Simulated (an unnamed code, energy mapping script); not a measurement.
# CrI2 in a distorted CdI2 structure: energy mapping under PBE0, part 2 of 2

Aim: the exchange couplings of CrI2 in a distorted CdI2 structure from the energies of a few collinear orders, and the ordering temperature that they give.

PBE0; plane waves, collinear spin, no spin–orbit coupling.

So far. Step 2 (Run 1 (parallel; cell A, 6 atoms)): The run ends ferromagnetic. Step 3 (Order 2: compensated +−, cell A of 6 atoms): The run ends antiferromagnetic, 3.41 meV a magnetic atom above the parallel order of its cell.

### 4. Run 3 (parallel; cell B, 6 atoms)

A new cell needs its own zero of energy.

This run holds the same structure in another cell (a 4.052 → 4.218 Å, b 7.212 → 6.920 Å, α 116.4 → 115.1°, β 102.7 → 105.9°, γ 92.7 → 90.0°).

Contents of input.yaml:

```yaml
crystal:
  lattice:
    - [2.109255083, -3.653278591, 0.0]
    - [5.992586833, 3.459876909, 0.101866766]
    - [-3.966880751, 0.145222253, 6.58134481]
  atoms:
    - { symbol: Cr, position: [0.0, 0.0, 0.0], spin: 3.0 }
    - { symbol: Cr, position: [0.5, 0.5, 0.0], spin: 3.0 }
    - { symbol: I, position: [0.623647718, 0.298460326, 0.247295435] }
    - { symbol: I, position: [0.123647718, 0.798460326, 0.247295435] }
    - { symbol: I, position: [0.376352282, 0.701539674, 0.752704565] }
    - { symbol: I, position: [0.876352283, 0.201539674, 0.752704565] }
magnetization:
  spin_polarized: true
kpoints:
  mp_grid: { grid: [4, 3, 4] }
hamiltonian:
  xc: pbe0
scf:
  occupations: { method: fermi_dirac, width: 0.05 }
output:
  eigenvalues: true
```

On the command line:

```
dft run input.yaml --threads 4 --pin off --max-ram 8192MiB --backend cpu --events-out ev --progress --plain --runs-dir out
```

Numbers of over 12 decimals in the logs are rounded to 6 here.

Log:

```text
[...]
Crystal: 6 atoms, lattice volume = 193.557 Å³
Basis set: ecut = 420 eV, 3783 PW (Γ)
Bands: 62, of which v1, the nominal top of the filled ones, is band 48 counted from 1 (47 counted from 0)
Symmetry: 8 space group operations
[...]
k-points: 17 of 48
[...]
Starting moments: Σ|m| = 6 μB on 2 of 6 sites
[...]
--- Band table (eV; the first three rows and the last of 34) ---
  k-point 0 ↑: bands = [... 44 lower, 4.0927, 4.4641, 4.6161, 5.3777, 5.4174, 5.5923, 6.1981, 6.5481, ... 10 higher]
  k-point 1 ↑: bands = [... 44 lower, 4.0690, 4.5241, 4.6355, 4.9380, 5.3220, 5.3298, 6.3829, 6.6471, ... 10 higher]
  k-point 2 ↑: bands = [... 44 lower, 4.0504, 4.1333, 4.6833, 4.7250, 5.2373, 5.2472, 6.5629, 6.7352, ... 10 higher]
  k-point 16 ↓: bands = [... 44 lower, 10.5517, 10.5571, 11.4264, 11.4384, 11.8637, 12.0718, 12.3602, 12.4674, ... 10 higher]
[key lines of the parts left out:]
Magnetization: 8.0000 μB (52.0000 up, 44.0000 down)
Free energy (F): -36824.731419 eV
Fermi energy:    7.784634 eV
```

Elapsed: 5 min, on 4 threads of Arm Neoverse V1, shared host; peak memory 4.5 GiB; 19 min of CPU time.

The run ends ferromagnetic. For each magnetic atom its energy differs from the parallel run of the first cell by 4.66 meV, an error that one common reference would have brought in.

### 5. Run 4 (compensated +−; cell B, 6 atoms)

This order reverses 4 of the 4 neighbours at 4.05 Å and 0 of the 2 neighbours at 4.22 Å, counted for an average magnetic atom.

input.yaml: that of step 4 with these lines changed.

```diff
@@ -7,3 +7,3 @@
     - { symbol: Cr, position: [0.0, 0.0, 0.0], spin: 3.0 }
-    - { symbol: Cr, position: [0.5, 0.5, 0.0], spin: 3.0 }
+    - { symbol: Cr, position: [0.5, 0.5, 0.0], spin: -3.0 }
     - { symbol: I, position: [0.623647718, 0.298460326, 0.247295435] }
```

Log:

```text
[...]
Crystal: 6 atoms, lattice volume = 193.557 Å³
Basis set: ecut = 420 eV, 3783 PW (Γ)
Bands: 62, of which v1, the nominal top of the filled ones, is band 48 counted from 1 (47 counted from 0)
Symmetry: 4 space group operations
[...]
k-points: 17 of 48
[...]
Starting moments: Σ|m| = 6 μB on 2 of 6 sites
[...]
--- Band table (eV; the first three rows and the last of 34) ---
  k-point 0 ↑: bands = [... 44 lower, 5.3549, 5.4303, 5.5959, 6.1711, 9.4833, 10.9689, 11.1310, 11.7562, ... 10 higher]
  k-point 1 ↑: bands = [... 44 lower, 4.8772, 5.3273, 5.3398, 6.2941, 9.5420, 10.8776, 10.9996, 11.7605, ... 10 higher]
  k-point 2 ↑: bands = [... 44 lower, 4.9673, 5.2378, 5.2497, 6.4086, 9.5377, 10.7883, 11.0103, 11.7576, ... 10 higher]
  k-point 16 ↓: bands = [... 44 lower, 4.5169, 4.6908, 4.7799, 6.1150, 9.3373, 10.9340, 11.2851, 11.4121, ... 10 higher]
[key lines of the parts left out:]
Magnetization: 0.0000 μB (48.0000 up, 48.0000 down)
Free energy (F): -36824.757121 eV
Fermi energy:    7.731679 eV
```

It took 4.7 min on 4 threads; peak memory 4.5 GiB; 18 min of CPU time.

The run ends antiferromagnetic, 12.85 meV a magnetic atom below the parallel order of its cell.

### 6. Mapping onto a Heisenberg model

Each energy difference is a sum of couplings weighted by the pairs that the order reverses. A few near shells are fitted to the differences by least squares. Energies are those extrapolated to zero occupation width, not the free energies F.

The orders that converged (zero: parallel moments in the same cell):

```
                   order  atoms  energy (meV a magnetic atom)  moments (μB)  moments kept as typed  opposed neighbours at 4.05, 4.22 Å
      parallel in cell A      6                          0.00          3.71                    yes                                0, 0
compensated +− in cell A      6                          3.41          3.69                    yes                                2, 2
      parallel in cell B      6                          0.00          3.70                    yes                                0, 0
compensated +− in cell B      6                        -12.85          3.69                    yes                                4, 0
```

Fitted to E = −Σ J e·e over ordered pairs of unit vectors (J > 0 favours parallel moments):

```
 pair  distance (Å)  neighbours  J (meV)
Cr–Cr          4.05           4    -1.61
Cr–Cr          4.22           2     2.46
```

These orders cannot tell some unfitted shells from fitted ones: the value at 4.05 Å holds J(4.05) + 0.5 J(6.63) + J(7.21) and the value at 4.22 Å holds J(4.22) + 0.5 J(6.63) + J(6.92); other unfitted shells add to the values wholly or in part. No temperature is drawn.

Limits of this fit: open shells started apart; the parallel runs differ by 4.7 meV between cells, so mesh or basis is not converged.

### 7. Comparison

The first set of orders, under PBE+U (3.5 eV), took 3.2 min of CPU time summed over its finished orders (seed run apart), these 85 min.

```
        quantity  this set  first set
J at 4.05 Å, meV     -1.61     -0.650
J at 4.22 Å, meV      2.46       4.43
```

The coupling that led in the first set goes from 4.43 to 2.46 meV.

### 8. Summary of results

```
lowest order tried                                              : compensated +− in cell B
largest fitted value (a combination of shells), Cr–Cr at 4.22 Å : 2.46 meV
```

**Reading.** Of the orders tried, CrI2 in a distorted CdI2 structure prefers the order “compensated +− in cell B” under PBE0, with 4 of 4 neighbours at 4.05 Å and 0 of 2 neighbours at 4.22 Å opposed. How the layers stack magnetically is not fixed by these couplings. Orders that were not tried, spirals among them, may lie lower. The coupling at 4.22 Å is 0.55 times that of the first set, at 26 times the CPU time. The largest fitted value is 2.5 meV, at 4.22 Å. It is a combination of shells that these orders cannot split, so neither its size nor its sign can be laid on that pair alone. The orders also reverse pairs at 6.63, 6.92 and 7.21 Å, which are not fitted, so the fitted values hold their part too. No fitted order reverses the pairs at 8.10 Å, so their coupling is unknown and is set to zero in the model. 2 energy differences fix 2 couplings with none to spare, so the fit tests nothing. In the fitted orders moments change by up to 0.5 % against the parallel run of the same cell, so their size stays put. With a near shell that the orders cannot separate, no temperature is given. The fit is in doubt: open shells started apart and the parallel runs differ by 4.7 meV between cells, so mesh or basis is not converged. The couplings are then rough, the small ones most of all. The cell was built from a prototype and relaxed; a distortion that needs a larger cell, or another structure that the compound may prefer, is not captured.

[Logs and program files are shortened in this print: banners, set-up blocks, solver, clock and traceback lines can be left out without a mark of their own.]

[Logs are printed without paths, hosts, clocks, repeated set-up lines and the standing remarks that a program may print on its own settings, such as how far it seeks lower states.]

[Hosts, paths, dates, database ids (printed as entryN), source tags and the programs' standing remarks are cut or masked in the printed files.]

[Where a cell is said to come from a database of computed structures, the database is the Materials Project.]
